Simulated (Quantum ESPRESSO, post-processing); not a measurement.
# Cl-SiSi-Cl chair, 1 layer, stepped through the field along the normal, part 4 of 4

Wanted: a table for Cl-SiSi-Cl chair, 1 layer against the field along the normal, and what can be fitted to it.

Quantum ESPRESSO 7.5; plane-wave DFT, PBE, GBRV ultrasoft pseudopotentials.

So far. Step 2 (Variable-cell relaxation of the reference):  The last row is no step: it is a fresh SCF in the final cell with a new plane-wave basis, -1 meV from the row before. Step 5 (Bands along a path, 0 V/Å): Along this path the valence top lies at Γ and the conduction bottom at Γ.

## (7) Ground state, 0.4 V/Å

Input file m9.scf.in:

```
&control
  prefix = 'm9.scf'
  outdir = './out'
  pseudo_dir = './pseudo'
  calculation = 'scf'
  tprnfor = .true.
  tefield = .true.
  dipfield = .true.
/
&system
  ibrav = 0
  nat = 4
  ntyp = 2
  ecutwfc = 40
  ecutrho = 200
  occupations = 'smearing'
  smearing = 'fd'
  degauss = 0.002
  edir = 3
  emaxpos = 0.97
  eopreg = 0.04
  eamp = 0.00777876
  nbnd = 17
/
&electrons
  conv_thr = 1e-09
  mixing_beta = 0.4
  electron_maxstep = 120
  mixing_mode = 'plain'
  startingpot = 'file'
/
ATOMIC_SPECIES
  Cl  35.4500  cl_pbe_v1.4.uspp.F.UPF
  Si  28.0850  si_pbe_v1.uspp.F.UPF
CELL_PARAMETERS angstrom
  3.89499389800000 0.00000000000000 0.00000000000000
  -1.94749694900000 3.37316366300000 0.00000000000000
  0.00000000000000 0.00000000000000 22.00000000000000
ATOMIC_POSITIONS crystal
  Cl  0.666666666700 0.333333333300 0.389089221700
  Si  0.666666666700 0.333333333300 0.483397378800
  Si  0.333333333300 0.666666666700 0.516602621200
  Cl  0.333333333300 0.666666666700 0.610910778300
K_POINTS automatic
  12 12 1 0 0 0
```

Launch:

```bash
cp -r out/m0.scf.save out/m9.scf.save
OMP_NUM_THREADS=1 mpirun -n 4 pw.x -nk 4 -in m9.scf.in > m9.scf.out
```

What it wrote:

```text
[banner, memory and clock lines left out]
Program PWSCF v.7.5 starts
[...]
number of electrons       =        22.00
     number of Kohn-Sham states=           17
     kinetic-energy cutoff     =      40.0000  Ry
     charge density cutoff     =     200.0000  Ry
[...]
number of k points=    74  Fermi-Dirac smearing, width (Ry)=  0.0020
[...]
Dense  grid:    93295 G-vectors     FFT dimensions: (  36,  36, 192)
[...]
The initial density is read from file :
[...]
negative rho (up, down):  2.859E-02 0.000E+00
[...]
Starting wfcs are   16 randomized atomic wfcs +    1 random wfcs
[...]
negative rho (up, down):  2.860E-02 0.000E+00
[...]
estimated scf accuracy    <       0.06500594 Ry
[...]
negative rho (up, down):  2.861E-02 0.000E+00
[...]
estimated scf accuracy    <       0.12606291 Ry
[...]
negative rho (up, down):  2.862E-02 0.000E+00
[...]
estimated scf accuracy    <       0.00021604 Ry
[...]
negative rho (up, down):  2.862E-02 0.000E+00
[...]
estimated scf accuracy    <       0.00001471 Ry
[...]
negative rho (up, down):  2.861E-02 0.000E+00
[...]
estimated scf accuracy    <       0.00000149 Ry
[...]
negative rho (up, down):  2.860E-02 0.000E+00
[...]
estimated scf accuracy    <       0.00000033 Ry
[...]
negative rho (up, down):  2.859E-02 0.000E+00
[...]
estimated scf accuracy    <       0.00000004 Ry
[...]
negative rho (up, down):  2.859E-02 0.000E+00
[...]
estimated scf accuracy    <          3.2E-09 Ry
[...]
negative rho (up, down):  2.859E-02 0.000E+00
[...]
estimated scf accuracy    <          1.3E-09 Ry
[...]
negative rho (up, down):  2.859E-02 0.000E+00
[...]
Computed dipole along edir(3) :
        Dipole                0.3093 Ry au,          0.7861 Debye
        Dipole field          0.0020 Ry au,
        E field amplitude [Ha a.u.]:  7.7788E-03
        Potential amp.        0.4619 Ry
        Total length         39.9110 bohr
[...]
the Fermi energy is    -1.9883 ev
!    total energy              =     -85.97614041 Ry
     estimated scf accuracy    <          1.3E-10 Ry
     smearing contrib. (-TS)   =      -0.00000000 Ry
     internal energy E=F+TS    =     -85.97614041 Ry
[...]
one-electron contribution =    -427.90617498 Ry
     hartree contribution      =     217.95853501 Ry
     xc contribution           =     -27.47336698 Ry
     ewald contribution        =     151.44906196 Ry
     electric field correction =      -0.00419541 Ry
     convergence has been achieved in  10 iterations
     negative rho (up, down):  2.859E-02 0.000E+00
[...]
Total force =     0.012115     Total SCF correction =     0.000033
[...]
```

Elapsed: 91 s, on 4 MPI ranks of Intel Xeon Platinum 8375C at 2.90GHz (Ice Lake), shared host; peak memory 0.77 GiB; 5.6 min of CPU time.

Numbers from this step:

| Property | Result |
| --- | --- |
| free energy | -1169.7650 eV |
| Fermi energy | -1.988 eV |
| dipole along the normal | 0.1637 e·Å |
| valence top, on the run's zero | -2.627 eV |
| conduction bottom, on the run's zero | -1.351 eV |
| gap by band count | 1.275 eV |

## (8) Ground state, -0.4 V/Å

m10.scf.in is the input of step 7 with these lines changed:

```diff
@@ -1,3 +1,3 @@
 &control
-  prefix = 'm9.scf'
+  prefix = 'm10.scf'
   outdir = './out'
@@ -21,3 +21,3 @@
   eopreg = 0.04
-  eamp = 0.00777876
+  eamp = -0.00777876
   nbnd = 17
```

Launch:

```bash
cp -r out/m0.scf.save out/m10.scf.save
OMP_NUM_THREADS=1 mpirun -n 4 pw.x -nk 4 -in m10.scf.in > m10.scf.out
```

What it wrote:

```text
[banner, memory and clock lines left out]
Program PWSCF v.7.5 starts
[...]
number of electrons       =        22.00
     number of Kohn-Sham states=           17
     kinetic-energy cutoff     =      40.0000  Ry
     charge density cutoff     =     200.0000  Ry
[...]
number of k points=    74  Fermi-Dirac smearing, width (Ry)=  0.0020
[...]
Dense  grid:    93295 G-vectors     FFT dimensions: (  36,  36, 192)
[...]
The initial density is read from file :
[...]
negative rho (up, down):  2.859E-02 0.000E+00
[...]
Starting wfcs are   16 randomized atomic wfcs +    1 random wfcs
[...]
negative rho (up, down):  2.860E-02 0.000E+00
[...]
estimated scf accuracy    <       0.06499820 Ry
[...]
negative rho (up, down):  2.861E-02 0.000E+00
[...]
estimated scf accuracy    <       0.12609881 Ry
[...]
negative rho (up, down):  2.862E-02 0.000E+00
[...]
estimated scf accuracy    <       0.00021503 Ry
[...]
negative rho (up, down):  2.862E-02 0.000E+00
[...]
estimated scf accuracy    <       0.00001458 Ry
[...]
negative rho (up, down):  2.861E-02 0.000E+00
[...]
estimated scf accuracy    <       0.00000149 Ry
[...]
negative rho (up, down):  2.860E-02 0.000E+00
[...]
estimated scf accuracy    <       0.00000035 Ry
[...]
negative rho (up, down):  2.859E-02 0.000E+00
[...]
estimated scf accuracy    <       0.00000004 Ry
[...]
negative rho (up, down):  2.859E-02 0.000E+00
[...]
estimated scf accuracy    <          3.4E-09 Ry
[...]
negative rho (up, down):  2.859E-02 0.000E+00
[...]
estimated scf accuracy    <          1.3E-09 Ry
[...]
negative rho (up, down):  2.859E-02 0.000E+00
[...]
Computed dipole along edir(3) :
        Dipole               -0.3093 Ry au,         -0.7861 Debye
        Dipole field         -0.0020 Ry au,
        E field amplitude [Ha a.u.]: -7.7788E-03
        Potential amp.       -0.4619 Ry
        Total length         39.9110 bohr
[...]
the Fermi energy is    -2.2240 ev
!    total energy              =     -85.97614039 Ry
     estimated scf accuracy    <          1.2E-10 Ry
     smearing contrib. (-TS)   =      -0.00000000 Ry
     internal energy E=F+TS    =     -85.97614039 Ry
[...]
one-electron contribution =    -427.90616941 Ry
     hartree contribution      =     217.95852957 Ry
     xc contribution           =     -27.47336710 Ry
     ewald contribution        =     151.44906196 Ry
     electric field correction =      -0.00419541 Ry
     convergence has been achieved in  10 iterations
     negative rho (up, down):  2.859E-02 0.000E+00
[...]
Total force =     0.012115     Total SCF correction =     0.000031
[...]
```

Run time: 72 s. Hardware: 4 MPI ranks; peak memory 0.59 GiB.

Read from the output:

| Quantity | Value |
| --- | --- |
| Fermi energy | -2.224 eV |
| dipole along the normal | -0.1637 e·Å |
| valence top, on the run's zero | -2.757 eV |
| conduction bottom, on the run's zero | -1.482 eV |

## (9) The series side by side

The series in one table, energies over the lowest:

```tsv
the field along the normal	dipole (e Å)	gap along the path (eV)	upper vacuum line at the top atoms, over the zero (eV)	lower vacuum line at the bottom atoms, over the zero (eV)	energy (eV)
-0.4 V/Å	-0.1637	1.275	5.954	5.652	0.0000
-0.3 V/Å	-0.1228	1.277	5.914	5.688	0.0143
-0.2 V/Å	-0.0818	1.278	5.875	5.725	0.0245
-0.1 V/Å	-0.04089	1.279	5.837	5.762	0.0307
-0.05 V/Å	-0.02044	1.279	5.818	5.78	0.0322
0 V/Å	0	1.279	5.799	5.799	0.0327
0.05 V/Å	0.02044	1.279	5.78	5.818	0.0322
0.1 V/Å	0.04089	1.279	5.762	5.837	0.0307
0.2 V/Å	0.0818	1.278	5.725	5.875	0.0245
0.3 V/Å	0.1228	1.277	5.688	5.914	0.0143
0.4 V/Å	0.1637	1.275	5.652	5.954	0.0000
```

## (10) By hand

4πα/A = 180.95 × 0.4089 e Å²/V / 13.138 Å² = 5.63 Å.

In linear response the energy changes by −(p₀ + p)E/2: at 0.2 V/Å, −(0.0000 + 0.0818) × 0.2/2 = -0.0082 eV; the runs give -0.0082 eV.

## (11) Results

```yaml
4pi_alpha_a_from_the_weak_fields: 5.63 Å
gap_along_the_path_at_minus_0p4_v_a_and_at_0p4_v_a: 1.28, 1.28 eV
upper_vacuum_line_at_the_top_atoms_over_the_zero_at_minus_0p4_v_a_and_at_0p4_v_a: 5.95, 5.65 eV
lower_vacuum_line_at_the_bottom_atoms_over_the_zero_at_minus_0p4_v_a_and_at_0p4_v_a: 5.65, 5.95 eV
```

The series holds 11 members; 4πα/A from the weak fields: 5.63 Å (PBE, GBRV ultrasoft). The strongest fields leave the weak-field line by 0.1 % of the induced dipole. From -0.4 V/Å to 0.4 V/Å the gap along the path stays within 0.003 eV. From -0.4 V/Å to 0.4 V/Å the upper vacuum line at the top atoms, over the zero falls from 5.95 to 5.65 eV. From -0.4 V/Å to 0.4 V/Å the lower vacuum line at the bottom atoms, over the zero rises from 5.65 to 5.95 eV. Ions are held; semilocal gaps are too small; in strong fields empty levels can belong to the vacuum.

[Logs are printed without paths, hosts, clocks, repeated set-up lines and the standing remarks that a program may print on its own settings, such as how far it seeks lower states.]

[Hosts, paths, dates, database ids (printed as entryN), source tags and the programs' standing remarks are cut or masked in the printed files.]

[Maps of the electrostatic potential energy from the unnamed code leave out the sawtooth potential of an applied field or a dipole correction, so their vacuum need not be flat; planar profiles and work functions include it.]
